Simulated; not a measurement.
# NaI (model cell, started as CsCl type): phonon inputs changed, part 3 of 3

Wanted: the effect of changed and faulty phonon settings on NaI (model cell, started as CsCl type).

DFT PBEsol, scalar-relativistic, plane waves, PAW.

So far, highest frequency on the path or at a solved wavevector (cm⁻¹): step 3 (phonons on a q mesh) 166.

The structure was built from a prototype and need not be the compound's stable phase.

**6. Test: Methfessel-Paxton smearing 0.05 eV**

The change under test: Methfessel-Paxton smearing 0.05 eV. Smearing changes how the states near the Fermi level or the gap screen a displacement. Against the base run the input also has a 2×2×2 q mesh and no typed dielectric and Born tensors.

The input, input.yaml:

```yaml
crystal:
  lattice:
    - [3.987300671, 0.0, 0.0]
    - [0.0, 3.987300671, 0.0]
    - [0.0, 0.0, 3.987300671]
  atoms:
    - { symbol: Na, position: [0.0, 0.0, 0.0] }
    - { symbol: I, position: [0.5, 0.5, 0.5] }
kpoints:
  mp_grid: { grid: [8, 8, 8] }
hamiltonian:
  xc: pbesol
scf:
  occupations: { method: methfessel_paxton, width: 0.05 }
output:
  eigenvalues: true
phonons:
  method: dfpt
  qmesh: [2, 2, 2]
  temperatures: { t_max: 1000, t_step: 50 }
  qpath:
    path:
      - [[0.0, 0.0, 0.0], [0.0, 0.5, 0.0], [0.5, 0.5, 0.0], [0.0, 0.0, 0.0], [0.5, 0.5, 0.5], [0.0, 0.5, 0.0]]
      - [[0.5, 0.5, 0.5], [0.5, 0.5, 0.0]]
    npoints: 10
```

Launch:

```
$ dft run input.yaml --threads 4 --pin off --max-ram 7168MiB --backend cpu --events-out ev --progress --plain --runs-dir out
```

Numbers of over 12 decimals in the logs are rounded to 6 here.

What it wrote:

```text
[...]
Crystal: 2 atoms, lattice volume = 63.392 Å³
Basis set: ecut = 420 eV, 1237 PW (Γ), exchange–correlation on 54×54×54 points (8 copies of the dense FFT grid, shifted against one another)
Bands: 17, of which v1, the nominal top of the filled ones, is band 13 counted from 1 (12 counted from 0)
Symmetry: 48 space group operations
k-points: 35 of 512
[...]
SCF iter   1: F=—  HF=-8910.410302 eV  |F-HF|=—  |Δ(HF+E_count)|=         —  Δρ=1.92e-3  dr2=1.26e-3  ethr=1.77e-3  ⟨swp⟩=6.2  Hψ=3264  notcnv=0
[...]
SCF iter   9: F=-8910.408548 eV  HF=-8910.408548 eV  |F-HF|=1.82e-12  |Δ(HF+E_count)|=  1.64e-11  S|Δr|=    0.00e0  Δρ=3.23e-8  dr2=1.18e-12  ethr=1.00e-12  ⟨swp⟩=5.3  Hψ=3040  notcnv=0
SCF 1 converged in 9 iterations: F = -8910.408548 eV  dr2 = 1.18e-12
[...]
SCF iter   9: F=-8910.408548 eV  HF=-8910.408548 eV  |F-HF|=0.00e0  |Δ(HF+E_count)|=  5.46e-12  S|Δr|=    0.00e0  Δρ=2.74e-8  dr2=5.73e-13  ethr=1.00e-12  ⟨swp⟩=3.4  Hψ=1623  notcnv=0
SCF 2 converged in 9 iterations: F = -8910.408548 eV  dr2 = 5.73e-13
k-points: 75 of 512 (irreducible under 8 space group operations, time reversal used)
[...]
SCF iter   7: F=-8910.408548 eV  HF=-8910.408548 eV  |F-HF|=3.27e-11  |Δ(HF+E_count)|=  3.09e-11  Δρ=2.16e-7  dr2=3.73e-11  ethr=1.00e-12  ⟨swp⟩=6.5  Hψ=4842  notcnv=0
SCF 3 converged in 7 iterations: F = -8910.408548 eV  dr2 = 3.73e-11
[...]
Bands: 14, of which v1, the nominal top of the filled ones, is band 13 counted from 1 (12 counted from 0)
k-points: 35 of 1000
[...]
Eigensolver: Dense (35 Hₖ)
SCF iter   1: F=—  HF=-8910.407015 eV  |F-HF|=—  |Δ(HF+E_count)|=         —  Δρ=8.11e-5  dr2=7.90e-7  ethr=1.00e-1
[...]
SCF iter   3: F=-8910.407016 eV  HF=-8910.407016 eV  |F-HF|=9.57e-9  |Δ(HF+E_count)|=   3.61e-7  Δρ=7.09e-6  dr2=1.14e-8  ethr=7.54e-10
SCF 1 converged in 3 iterations: F = -8910.407016 eV  dr2 = 1.14e-8
[...]
SCF converged after 9 iterations
Stability not checked: this state was not tested for a lower state beside it, because cold or Methfessel-Paxton smearing, or corrected tetrahedra, fill the levels in a way that the test cannot read (fill_not_monotonic; see scf.lower_state_search)
Free energy (F): -8910.408548 eV
[...]
Internal energy: -8910.408548 eV  (E = F + TS)
E sigma→0 (E₀):  -8910.408548 eV
Fermi energy:    5.702616 eV
Step filling:    the computed levels leave a gap of 2.2673 eV = 45.3 smearing widths at the electron count; against every level under it full and every level over it empty, smearing changes F+E_penalty+E_count by +5.29e-225 meV and its σ→0 estimate by -1.36e-222 meV
[...]
--- Band table (eV; the first three rows and the last of 35) ---
  k-point 0: bands = [... 9 lower, -7.4583, 3.8615, 3.8615, 3.8615, 6.8357, 9.9818, 9.9818, 15.9362]
  k-point 1: bands = [... 9 lower, -7.4091, 3.2236, 3.9090, 3.9090, 7.3046, 10.1137, 10.5110, 14.9016]
  k-point 2: bands = [... 9 lower, -7.2844, 2.1575, 4.0292, 4.0292, 8.0361, 10.5010, 11.5186, 13.6604]
  k-point 34: bands = [... 9 lower, -6.4716, 2.3017, 2.3017, 2.3017, 8.5848, 8.5848, 8.5848, 11.2703]
[...]
ASR residual: 6.882e-6 → 0.000e0 eV/Å²; symmetrization residual: 4.504e-6 eV/Å²
  ASR residual per site (eV/Å²): 6.88e-6 6.31e-6
  Γ frequencies (cm⁻¹): 0.00 0.00 0.00 53.25 53.25 53.25
  Unit cell's response to a homogeneous field: 3 representative field directions (Σ response iterations 15)
  ε∞ (high-frequency dielectric tensor):
        3.838296     0.000000     0.000000
        0.000000     3.838296     0.000000
        0.000000     0.000000     3.838296
  ε⁰ (static dielectric tensor): not given — the deck does not say what the cell's rigid motions are, and on a molecule in a box or a wire the rigid rotations would enter the sum over the modes at Γ. For a crystal or a slab, whose only rigid motions are the translations, set phonons.rigid_motions: translations.
  Born effective charges Z* (e; rows j = field, columns β = displacement):
    site 0:
         1.32203   -0.00000   -0.00000
         0.00000    1.32203    0.00000
         0.00000    0.00000    1.32203
    site 1:
        -1.32203    0.00000    0.00000
        -0.00000   -1.32203    0.00000
        -0.00000    0.00000   -1.32203
  Z* charge neutrality: 1.215e-3 e pre-enforcement
  solved inside a basis spanned on the 8×8×8 k-mesh, on 10×10×10 k-points, its susceptibility summed on 12×12×12: ε∞ is read to err by 1.1e-2, Z* by 1.8e-2 e; Z* is corrected for what the basis lacks
  optical modes at Γ without the LO–TO term, one row a degenerate level:
      ω (cm⁻¹)  modes    IR ((D/Å)²/amu)
         53.25      3             6.2150
  optical modes at Γ + LO–TO along q̂ = [1.0000, 0.0000, 0.0000]:
      ω (cm⁻¹)  modes    IR ((D/Å)²/amu)
         53.25      2             4.1433
        144.90      1             2.0717
  optical modes at Γ + LO–TO along q̂ = [0.0000, 1.0000, 0.0000]:
      ω (cm⁻¹)  modes    IR ((D/Å)²/amu)
         53.25      2             4.1433
        144.90      1             2.0717
  optical modes at Γ + LO–TO along q̂ = [0.0000, 0.0000, 1.0000]:
      ω (cm⁻¹)  modes    IR ((D/Å)²/amu)
         53.25      2             4.1433
        144.90      1             2.0717
--- Phonons (arbitrary-q DFPT): 4 irreducible q on the 2×2×2 mesh ---
[...]
interpolated dispersion: 63 rows × 6 modes
[...]
```

Elapsed: 29 s, on 4 threads of Intel Xeon Platinum 8375C at 2.90GHz (Ice Lake), shared host; peak memory 0.73 GiB.

Numbers from this step:

- sum-rule residual before enforcement: 6.88e-6 eV/Å²
- miss of the charge sum rule: 0.001215 e
- estimated error of the dielectric tensor: 0.01140
- estimated error of the Born charges: 0.01836 e
- mean high-frequency dielectric constant: 3.838
- largest Born charge (third of the trace): 1.322 e
- top of the zone-centre spectrum with the field: 144.9 cm⁻¹

Frequencies (cm⁻¹) solved at each irreducible wavevector; negative means imaginary. Frequencies by wavevector, by row:

```
q in reciprocal lattice units  star  mode 1  mode 2  mode 3  mode 4  mode 5  mode 6
                        0 0 0     1       0       0       0    53.2    53.2    53.2
                     0 0 -0.5     3   -31.8   -31.8    52.6    52.6    87.5   165.8
                  0 -0.5 -0.5     3   -50.5      42    77.4    77.4    87.7    87.7
               -0.5 -0.5 -0.5     1    68.4    68.4    68.4    98.8    98.8    98.8
```

Without the LO-TO term. Patterns of degenerate modes are one choice out of their space. The modes at Γ (shares of kinetic energy by element, %):

```
mode  frequency (cm⁻¹)  symmetry  Na %  I %
   1               0.0  acoustic    15   85
   2               0.0  acoustic    15   85
   3               0.0  acoustic    15   85
   4              53.2       T1u    85   15
   5              53.2       T1u    85   15
   6              53.2       T1u    85   15
```

With Methfessel-Paxton smearing 0.05 eV the modes at Γ move by less than 0.1 cm⁻¹. The gap is many times the width, so the smearing changes the occupations by next to nothing.

**7. Outcome**

| Quantity | Value |
| --- | --- |
| highest optical mode at the zone centre (no LO-TO term), base | 53.2 cm⁻¹ |
| lowest optical zone-centre mode, base | 53.2 cm⁻¹ |
| highest optical mode at the zone centre (no LO-TO term), a typed displacement of 0.3 Å | 53.3 cm⁻¹ |
| lowest optical zone-centre mode, a typed displacement of 0.3 Å | 53.3 cm⁻¹ |
| highest optical mode at the zone centre (no LO-TO term), spin polarisation on | 53.2 cm⁻¹ |
| lowest optical zone-centre mode, spin polarisation on | 53.2 cm⁻¹ |
| highest optical mode at the zone centre (no LO-TO term), Methfessel-Paxton smearing 0.05 eV | 53.2 cm⁻¹ |
| lowest optical zone-centre mode, Methfessel-Paxton smearing 0.05 eV | 53.2 cm⁻¹ |

With finite displacements and a typed displacement of 0.3 Å in place of linear response, the modes at Γ move by less than 0.1 cm⁻¹. The program judged the typed step too long and went on with 0.01875 Å, as its log says. With spin polarisation on the modes at Γ move by less than 0.1 cm⁻¹. With Methfessel-Paxton smearing 0.05 eV the modes at Γ move by less than 0.1 cm⁻¹. The gap is many times the width, so the smearing changes the occupations by next to nothing. The base run itself has imaginary modes: it ran to its end, but the structure is not a minimum. With the field response the log warns that the k mesh is coarse for the force constants too, so the frequencies may not be converged. Spin-orbit coupling is left out, which can matter for the heavy elements here. The starting cell was built on a prototype and not taken from a measurement, so the phase need not exist. These are harmonic frequencies at zero temperature: anharmonic shifts, linewidths and thermal expansion are left out.

[Logs are printed without paths, hosts, clocks, repeated set-up lines and the standing remarks that a program may print on its own settings, such as how far it seeks lower states.]

[Hosts, paths, dates, database ids (printed as entryN), source tags and the programs' standing remarks are cut or masked in the printed files.]
